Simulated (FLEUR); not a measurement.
## Magnetic state of FePt (Tetraferroplatinum) from several starts

Does FePt (Tetraferroplatinum) prefer parallel or opposed moments?

Calculated with FLEUR MaX-R8.1; LDA (VWN); all-electron FLAPW, Dirac cores, scalar-relativistic bands.

## 1. The starting structure

Symmetry: P4/mmm, No. 123, tetragonal system. The conventional cell has a = 2.724 Å, b = 2.724 Å, c = 3.720 Å, α = 90.00°, β = 90.00°, γ = 90.00°. Fe has 8 Pt at 2.68 Å and 4 Fe at 2.72 Å nearest. Nearest to Pt lie 8 Fe at 2.68 Å and 4 Pt at 2.72 Å. Farther neighbours are not listed.

## 2. Order 1, typed as ferro +

The parallel start is the test of whether parallel moments hold.

inpgen writes inp.xml from crystal.txt; cutoffs, mixing, functional, smearing and local orbitals are then set in the file. The k list default-1 (kpts.xml, not shown) is a Γ-centred 10×10×10 mesh; where the ranks do not divide the number of points, some are split in two of half the weight.

inp.xml

```
<?xml version="1.0" encoding="UTF-8" standalone="no"?>
<fleurInput fleurInputVersion="0.39">
   <comment>
      FePt
   </comment>
   <calculationSetup>
      <cutoffs Kmax="3.6" Gmax="10.8" GmaxXC="10.8" numbands="0"/>
      <scfLoop itmax="90" minDistance="0.00002" maxIterBroyd="15" imix="Anderson" alpha="0.05" precondParam="0.0" spinf="2.0" sdNocoIR="T"/>
      <coreElectrons ctail="T" frcor="F" kcrel="0" coretail_lmax="0"/>
      <xcFunctional name="vwn" relativisticCorrections="F"/>
      <magnetism jspins="2"/>
      <soc l_soc="F" theta="0.0" phi="0.0" spav="F"/>
      <expertModes spex="0" secvar="F"/>
      <geometryOptimization l_f="F" forcealpha="1.0" forcemix="BFGS" epsdisp="0.00001" epsforce="0.00001"/>
      <ldaU l_linMix="F" mixParam="0.05" spinf="1.0"/>
   </calculationSetup>
   <cell>
      <bzIntegration valenceElectrons="32.0" mode="hist" fermiSmearingEnergy="0.00183747">
         <kPointListSelection listName="default-1"/>
         <xi:include xmlns:xi="http://www.w3.org/2001/XInclude" href="kpts.xml"> </xi:include>
      </bzIntegration>
      <xi:include xmlns:xi="http://www.w3.org/2001/XInclude" href="sym.xml"> </xi:include>
      <bulkLattice scale="1.0">
         <bravaisMatrix>
            <row-1>    5.1466691003480998     0.0000000000000000     0.0000000000000000</row-1>
            <row-2>    0.0000000000000000     5.1466691003480998     0.0000000000000000</row-2>
            <row-3>    0.0000000000000000     0.0000000000000000     7.0297811835120001</row-3>
         </bravaisMatrix>
      </bulkLattice>
   </cell>
   <atomSpecies>
      <species name="Iron (Fe) 2.800" element="Fe" atomicNumber="26">
         <mtSphere radius="2.47" gridPoints="817" logIncrement="0.015"/>
         <atomicCutoffs lmax="10" lnonsphr="8"/>
         <electronConfig flipSpins="F">
            <coreConfig>(1s1/2) (2s1/2) (2p1/2) (2p3/2)</coreConfig>
            <valenceConfig>(3s1/2) (3p1/2) (3p3/2) (4s1/2) (3d3/2) (3d5/2)</valenceConfig>
            <stateOccupation state="(3d3/2)" spinUp="1.4" spinDown="1.0"/>
            <stateOccupation state="(3d5/2)" spinUp="3.0" spinDown="0.6"/>
         </electronConfig>
         <energyParameters s="4" p="4" d="3" f="4"/>
         <lo type="SCLO" l="0" n="3" eDeriv="0"/>
         <lo type="SCLO" l="1" n="3" eDeriv="0"/>
      </species>
      <species name="Platinum (Pt)" element="Pt" atomicNumber="78">
         <mtSphere radius="2.47" gridPoints="817" logIncrement="0.016"/>
         <atomicCutoffs lmax="10" lnonsphr="8"/>
         <electronConfig flipSpins="F">
            <coreConfig>(1s1/2) (2s1/2) (2p1/2) (2p3/2) (3s1/2) (3p1/2) (3p3/2) (4s1/2) (3d3/2) (3d5/2) (4p1/2) (4p3/2) (5s1/2) (4d3/2) (4d5/2) (4f5/2) (4f7/2)</coreConfig>
            <valenceConfig>(5p1/2) (5p3/2) (6s1/2) (5d3/2) (5d5/2)</valenceConfig>
            <stateOccupation state="(6s1/2)" spinUp="0.500000" spinDown="0.500000"/>
            <stateOccupation state="(5d3/2)" spinUp="1.800000" spinDown="1.800000"/>
            <stateOccupation state="(5d5/2)" spinUp="2.700000" spinDown="2.700000"/>
         </electronConfig>
         <energyParameters s="6" p="6" d="5" f="5"/>
         <lo type="SCLO" l="1" n="5" eDeriv="0"/>
      </species>
   </atomSpecies>
   <atomGroups>
      <atomGroup species="Iron (Fe) 2.800">
         <relPos label="                   1">.0000000000 .0000000000 .0000000000</relPos>
         <force calculate="T" relaxXYZ="TTT"/>
      </atomGroup>
      <atomGroup species="Platinum (Pt)">
         <relPos label="                   2">1.000/2.000 1.000/2.000 1.000/2.000</relPos>
         <force calculate="T" relaxXYZ="TTT"/>
      </atomGroup>
   </atomGroups>
   <output dos="F" band="F" slice="F">
      <bandDOS minEnergy="-.5*Htr" maxEnergy="0.5*Htr" sigma="0.015" storeEVData="T"/>
      <plotting iplot="0" polar="F">
         <plot TwoD="T" vec1="  1.0  0.0  0.0" vec2="  0.0  1.0  0.0" vec3="  0.0  0.0  1.0" zero="  0.0  0.0  0.0" file="plot"/>
      </plotting>
      <moessbauerParams electricFieldGradient="F" isomerShift="F" coreHyperfine="F" valenceHyperfine="F"/>
   </output>
</fleurInput>
```

crystal.txt

```
FePt
&input film=F cartesian=F /
2.72350000000  0.00000000000  0.00000000000
0.00000000000  2.72350000000  0.00000000000
0.00000000000  0.00000000000  3.72000000000
1.8897261246
1.0 1.0 1.0

2
26 0.00000000000  0.00000000000  0.00000000000 : 2.800
78 0.50000000000  0.50000000000  0.50000000000

&kpt div1=10 div2=10 div3=10 gamma=T /
```

Run with:

```
$ OMP_NUM_THREADS=1 inpgen -f crystal.txt > inpgen.log  # inp.xml is then edited as shown
$ OMP_NUM_THREADS=1 mpirun -n 4 fleur_MPI > fleur.log
```

Output:

```text
Welcome to FLEUR        (www.flapw.de)
      MaX-Release 8.1          (www.max-centre.eu)

 ========== k-point set info ==========
 Selected k-point list: default-1
 k-point list type: mesh
 0 x 0 x 0
 Number of k points: 128

 ------------Calculation Setup---------------------------
 Number of MPI-tasks      :            4
 Number of PE/node        :            4
 Number of OMP-threads    :            1
 k-points in parallel     :            4
 pe's per k-point         :            1
 No of k-point loops      :           32
 Eigenvalue solver        :       lapack
 Number of basis functions:          166
 Approximate size of matrices (H+S) per k-point:         0.000 GB
 --------------------------------------------------------
 Iteration:     1   Distance:      41.06566034 me/bohr^3
 Iteration:     2   Distance:      16.17539541 me/bohr^3
 Iteration:     3   Distance:      13.29559547 me/bohr^3
 Iteration:     4   Distance:       9.40118855 me/bohr^3
 Iteration:     5   Distance:       9.15652271 me/bohr^3
 Iteration:     6   Distance:       9.13009119 me/bohr^3
 Iteration:     7   Distance:       3.35968700 me/bohr^3
 Iteration:     8   Distance:       3.17399339 me/bohr^3
 Iteration:     9   Distance:       1.06973399 me/bohr^3
 Iteration:    10   Distance:       0.98588852 me/bohr^3
 Iteration:    11   Distance:       0.21312031 me/bohr^3
 Iteration:    12   Distance:       0.20345194 me/bohr^3
 Iteration:    13   Distance:       0.02926494 me/bohr^3
 Iteration:    14   Distance:       0.06774136 me/bohr^3
 Iteration:    15   Distance:       0.00848961 me/bohr^3
 Iteration:    16   Distance:       0.00741665 me/bohr^3
 Iteration:    17   Distance:       0.00585820 me/bohr^3
 Iteration:    18   Distance:       0.00127033 me/bohr^3
 Iteration:    19   Distance:       0.00061720 me/bohr^3
 Iteration:    20   Distance:       0.00030038 me/bohr^3
 Iteration:    21   Distance:       0.00017785 me/bohr^3
 Iteration:    22   Distance:       0.00005845 me/bohr^3
 Iteration:    23   Distance:       0.00001613 me/bohr^3

 ********************************************************************
 Run finished successfully
 Stop message:
   all done
 ********************************************************************

--- out.xml (last complete iteration) ---
<iteration numberForCurrentRun="   23" overallNumber="   23">
         [... left out ...]
         <bandgap value="0.0066686333" units="eV"/>
         <sumValenceSingleParticleEnergies value="-18.6181285370" units="Htr"/>
         <FermiEnergy value="0.4104273713" units="Htr"/>
         <valenceDensity>
            <mtCharges spin="1">
               <mtCharge atomType="1" total="9.0669748" s="1.2235123" p="3.2391512" d="4.5687034" f="0.0262327"/>
               <mtCharge atomType="2" total="7.4496855" s="0.2601971" p="3.1769756" d="3.9794875" f="0.0254901"/>
            </mtCharges>
            <mtCharges spin="2">
               <mtCharge atomType="1" total="6.1504069" s="1.2168424" p="3.2395269" d="1.6617055" f="0.0238589"/>
               <mtCharge atomType="2" total="7.0526051" s="0.2761866" p="3.2086968" d="3.5413357" f="0.0205613"/>
            </mtCharges>
            <spinDependentCharge spin="1" total="17.6394623" interstitial="1.1228020" mtSpheres="16.5166603"/>
            <spinDependentCharge spin="2" total="14.3605377" interstitial="1.1575257" mtSpheres="13.2030119"/>
            <totalCharge value="32.0000000000"/>
         </valenceDensity>
         [... left out ...]
         <allElectronCharges>
            <spinDependentCharge spin="1" total="53.6394623" interstitial="1.1233835" mtSpheres="52.5160788"/>
            <spinDependentCharge spin="2" total="50.3605377" interstitial="1.1581077" mtSpheres="49.2024299"/>
            <totalCharge value="103.9999999856"/>
         </allElectronCharges>
         <magneticMomentsInMTSpheres units="muBohr">
            <globalMagMoment atomType="1" vec="0.00000   0.00000   2.91657"/>
            <localMagMoment atomType="1" vec="0.00000   0.00000   2.91657"/>
            <globalMagMoment atomType="2" vec="0.00000   0.00000   0.39708"/>
            <localMagMoment atomType="2" vec="0.00000   0.00000   0.39708"/>
         </magneticMomentsInMTSpheres>
         <moessbauerParams unitsHFF="kG" unitsIS="e/bohr^3" unitsEFG="Htr/bohr^2">
         </moessbauerParams>
         <totalEnergy value="   -19707.0859017777" units="Htr">
            <sumOfEigenvalues value="   -12054.5272528220">
               <coreElectrons value="-12035.9091242850"/>
               <valenceElectrons value="-18.6181285370"/>
            </sumOfEigenvalues>
            <densityCoulombPotentialIntegral value="-33902.9604173564"/>
            <densityEffectivePotentialIntegral value="-34434.6597878467"/>
            <chargeDenXCDenIntegral value="-400.6761084423"/>
            <FockExchangeEnergyValence value="0.0000000000"/>
            <FockExchangeEnergyCore value="0.0000000000"/>
            <atomTypeDependentContributions atomType="1">
               <electronNucleiInteractionDifferentMTs value="1520.0641088836"/>
               <MadelungTerm value="-9.6734679890"/>
            </atomTypeDependentContributions>
            <atomTypeDependentContributions atomType="2">
               <electronNucleiInteractionDifferentMTs value="23166.2553251234"/>
               <MadelungTerm value="-39.0692176858"/>
            </atomTypeDependentContributions>
            <tkbTimesEntropy value="0.0003955295"/>
            <freeEnergy value="-19707.0862973072"/>
            <extrapolationTo0K value="-19707.0860995424"/>
         </totalEnergy>
         <densityConvergence units="me/bohr^3">
            <chargeDensity spin="1" distance="0.0000087217"/>
            <chargeDensity spin="2" distance="0.0000093459"/>
            <overallChargeDensity distance="0.0000161261"/>
            <spinDensity distance="0.0000081718"/>
         </densityConvergence>
      </iteration>
```

Elapsed: 30 s, on 4 MPI ranks of Arm Neoverse V1, shared host; peak memory 0.22 GiB; 1.9 min of CPU time.

Numbers from this step:

- free energy: -536257.1370 eV
- program's band gap on this mesh (in a metal only a level spacing): 0.006669 eV
- magnetization: 3.279 μB
- final state: ferromagnetic
- largest moment: 2.917 μB

After 23 cycles the largest moment stands at 2.92 μB.

## 3. Start 2: antiferro q=(0,1/2,0) +-

Reversing part of the moments tests the sign of the couplings between them.

The cell is doubled to 4 atoms to hold this order. The mesh is halved along the doubled vector, so that both cells sample the same points. The k list default-1 (kpts.xml, not shown) is a Γ-centred 10×5×10 mesh.

Edit inp.xml of step 2 so:

```diff
@@ -17,3 +17,3 @@
    <cell>
-      <bzIntegration valenceElectrons="32.0" mode="hist" fermiSmearingEnergy="0.00183747">
+      <bzIntegration valenceElectrons="64.0" mode="hist" fermiSmearingEnergy="0.00183747">
          <kPointListSelection listName="default-1"/>
@@ -25,3 +25,3 @@
             <row-1>    5.1466691003480998     0.0000000000000000     0.0000000000000000</row-1>
-            <row-2>    0.0000000000000000     5.1466691003480998     0.0000000000000000</row-2>
+            <row-2>    0.0000000000000000    10.2933382006961995     0.0000000000000000</row-2>
             <row-3>    0.0000000000000000     0.0000000000000000     7.0297811835120001</row-3>
@@ -39,2 +39,15 @@
             <stateOccupation state="(3d5/2)" spinUp="3.0" spinDown="0.6"/>
+         </electronConfig>
+         <energyParameters s="4" p="4" d="3" f="4"/>
+         <lo type="SCLO" l="0" n="3" eDeriv="0"/>
+         <lo type="SCLO" l="1" n="3" eDeriv="0"/>
+      </species>
+      <species name="Iron (Fe) -2.800" element="Fe" atomicNumber="26">
+         <mtSphere radius="2.47" gridPoints="817" logIncrement="0.015"/>
+         <atomicCutoffs lmax="10" lnonsphr="8"/>
+         <electronConfig flipSpins="F">
+            <coreConfig>(1s1/2) (2s1/2) (2p1/2) (2p3/2)</coreConfig>
+            <valenceConfig>(3s1/2) (3p1/2) (3p3/2) (4s1/2) (3d3/2) (3d5/2)</valenceConfig>
+            <stateOccupation state="(3d3/2)" spinUp="1.0" spinDown="1.4"/>
+            <stateOccupation state="(3d5/2)" spinUp="0.6" spinDown="3.0"/>
          </electronConfig>
@@ -63,4 +76,9 @@
       </atomGroup>
+      <atomGroup species="Iron (Fe) -2.800">
+         <relPos label="                   2">.0000000000 1.000/2.000 .0000000000</relPos>
+         <force calculate="T" relaxXYZ="TTT"/>
+      </atomGroup>
       <atomGroup species="Platinum (Pt)">
-         <relPos label="                   2">1.000/2.000 1.000/2.000 1.000/2.000</relPos>
+         <relPos label="                   3">1.000/2.000 1.000/4.000 1.000/2.000</relPos>
+         <relPos label="                   4">1.000/2.000 -1.000/4.000 1.000/2.000</relPos>
          <force calculate="T" relaxXYZ="TTT"/>
```

crystal.txt

```
FePt
&input film=F cartesian=F /
2.72350000000  0.00000000000  0.00000000000
0.00000000000  5.44700000000  0.00000000000
0.00000000000  0.00000000000  3.72000000000
1.8897261246
1.0 1.0 1.0

4
26 0.00000000000  0.00000000000  0.00000000000 : 2.800
26 0.00000000000  0.50000000000  0.00000000000 : -2.800
78 0.50000000000  0.25000000000  0.50000000000
78 0.50000000000  0.75000000000  0.50000000000

&kpt div1=10 div2=5 div3=10 gamma=T /
```

Output:

```text
[banner, memory and clock lines left out]
Welcome to FLEUR        (www.flapw.de)
      MaX-Release 8.1          (www.max-centre.eu)

 ========== k-point set info ==========
 Selected k-point list: default-1
 k-point list type: mesh
 10 x 5 x 10
 Number of k points: 108

 ------------Calculation Setup---------------------------
 Number of PE/node        :            4
 Number of OMP-threads    :            1
 k-points in parallel     :            4
 pe's per k-point         :            1
 No of k-point loops      :           27
 Eigenvalue solver        :       lapack
 Number of basis functions:          328
 Approximate size of matrices (H+S) per k-point:         0.002 GB
 Iteration:     1   Distance:      39.76474298 me/bohr^3
 Iteration:     2   Distance:      16.94952547 me/bohr^3
 Iteration:     3   Distance:      13.47730035 me/bohr^3
 Iteration:     4   Distance:       8.33790779 me/bohr^3
 Iteration:     5   Distance:       6.11344856 me/bohr^3
 Iteration:     6   Distance:       5.08392971 me/bohr^3
 Iteration:     7   Distance:       2.78294159 me/bohr^3
 Iteration:     8   Distance:       1.49332897 me/bohr^3
 Iteration:     9   Distance:       0.78477069 me/bohr^3
 Iteration:    10   Distance:       0.34162876 me/bohr^3
 Iteration:    11   Distance:       0.33326607 me/bohr^3
 Iteration:    12   Distance:       0.10533879 me/bohr^3
 Iteration:    13   Distance:       0.03582168 me/bohr^3
 Iteration:    14   Distance:       0.03352669 me/bohr^3
 Iteration:    15   Distance:       0.01041739 me/bohr^3
 Iteration:    16   Distance:       0.00957831 me/bohr^3
 Iteration:    17   Distance:       0.00842437 me/bohr^3
 Iteration:    18   Distance:       0.00318868 me/bohr^3
 Iteration:    19   Distance:       0.00196682 me/bohr^3
 Iteration:    20   Distance:       0.00077670 me/bohr^3
 Iteration:    21   Distance:       0.00022804 me/bohr^3
 Iteration:    22   Distance:       0.00021945 me/bohr^3
 Iteration:    23   Distance:       0.00006919 me/bohr^3
 Iteration:    24   Distance:       0.00002637 me/bohr^3
 Iteration:    25   Distance:       0.00001669 me/bohr^3

 ********************************************************************
 Run finished successfully
 Stop message:
   all done
 ********************************************************************

--- out.xml (last complete iteration) ---
<iteration numberForCurrentRun="   25" overallNumber="   25">
         [... left out ...]
         <bandgap value="0.0080428502" units="eV"/>
         <sumValenceSingleParticleEnergies value="-37.3061375333" units="Htr"/>
         <FermiEnergy value="0.4170259840" units="Htr"/>
         <valenceDensity>
            <mtCharges spin="1">
               <mtCharge atomType="1" total="9.0213399" s="1.2325616" p="3.2484835" d="4.5066651" f="0.0248659"/>
               <mtCharge atomType="2" total="6.2023204" s="1.2105912" p="3.2345729" d="1.7228258" f="0.0253060"/>
               <mtCharge atomType="3" total="7.2459851" s="0.2717686" p="3.1941546" d="3.7495081" f="0.0238592"/>
            </mtCharges>
            <mtCharges spin="2">
               <mtCharge atomType="1" total="6.2023205" s="1.2105912" p="3.2345729" d="1.7228258" f="0.0253060"/>
               <mtCharge atomType="2" total="9.0213399" s="1.2325616" p="3.2484835" d="4.5066651" f="0.0248659"/>
               <mtCharge atomType="3" total="7.2459851" s="0.2717686" p="3.1941546" d="3.7495081" f="0.0238592"/>
            </mtCharges>
            <spinDependentCharge spin="1" total="32.0000000" interstitial="2.2843693" mtSpheres="29.7156307"/>
            <spinDependentCharge spin="2" total="32.0000000" interstitial="2.2843693" mtSpheres="29.7156307"/>
            <totalCharge value="64.0000000000"/>
         </valenceDensity>
         [... left out ...]
         <magneticMomentsInMTSpheres units="muBohr">
            <globalMagMoment atomType="1" vec="0.00000   0.00000   2.81902"/>
            <localMagMoment atomType="1" vec="0.00000   0.00000   2.81902"/>
            <globalMagMoment atomType="2" vec="0.00000   0.00000  -2.81902"/>
            <localMagMoment atomType="2" vec="0.00000   0.00000  -2.81902"/>
            <globalMagMoment atomType="3" vec="0.00000   0.00000   0.00000"/>
            <localMagMoment atomType="3" vec="0.00000   0.00000   0.00000"/>
         </magneticMomentsInMTSpheres>
         [... left out ...]
         <totalEnergy value="   -39414.1710912332" units="Htr">
            <sumOfEigenvalues value="   -24109.5682211687">
               <coreElectrons value="-24072.2620836353"/>
               <valenceElectrons value="-37.3061375333"/>
            </sumOfEigenvalues>
            <densityCoulombPotentialIntegral value="-67806.4029491576"/>
            <densityEffectivePotentialIntegral value="-68869.7589480325"/>
            <chargeDenXCDenIntegral value="-801.3204065905"/>
            <FockExchangeEnergyValence value="0.0000000000"/>
            <FockExchangeEnergyCore value="0.0000000000"/>
         [... left out ...]
            <tkbTimesEntropy value="0.0012017079"/>
            <freeEnergy value="-39414.1722929411"/>
            <extrapolationTo0K value="-39414.1716920871"/>
         </totalEnergy>
         <densityConvergence units="me/bohr^3">
            <chargeDensity spin="1" distance="0.0000099716"/>
            <chargeDensity spin="2" distance="0.0000096015"/>
            <overallChargeDensity distance="0.0000102252"/>
            <spinDensity distance="0.0000166939"/>
         </densityConvergence>
      </iteration>
```

Elapsed: 1.7 min, on 4 MPI ranks; peak memory 0.34 GiB; 6.9 min of CPU time.

Spin moment in the muffin-tin sphere by atom:

| atom | spin moment in the muffin-tin sphere (μB) |
| --- | --- |
| Fe1 | 2.82 |
| Fe2 | -2.82 |
| Pt3 | 0.00 |
| Pt4 | 0.00 |

Read from the output:

```
free energy                                                       : -1072514.2658 eV
program's band gap on this mesh (in a metal only a level spacing) : 0.008043 eV
magnetization                                                     : 0 μB
final state                                                       : antiferromagnetic
```

It lies 4.10 meV a seeded atom over the first start, and its largest moment is 2.82 μB against 2.92 μB.

[end of part 1 of 3]

[Logs and program files are shortened in this print: banners, set-up blocks, solver, clock and traceback lines can be left out without a mark of their own.]

[Logs are printed without paths, hosts, clocks, repeated set-up lines and the standing remarks that a program may print on its own settings, such as how far it seeks lower states.]

[Hosts, paths, dates, database ids (printed as entryN), source tags and the programs' standing remarks are cut or masked in the printed files.]

[Where a cell is said to come from a database of computed structures, the database is the Materials Project.]
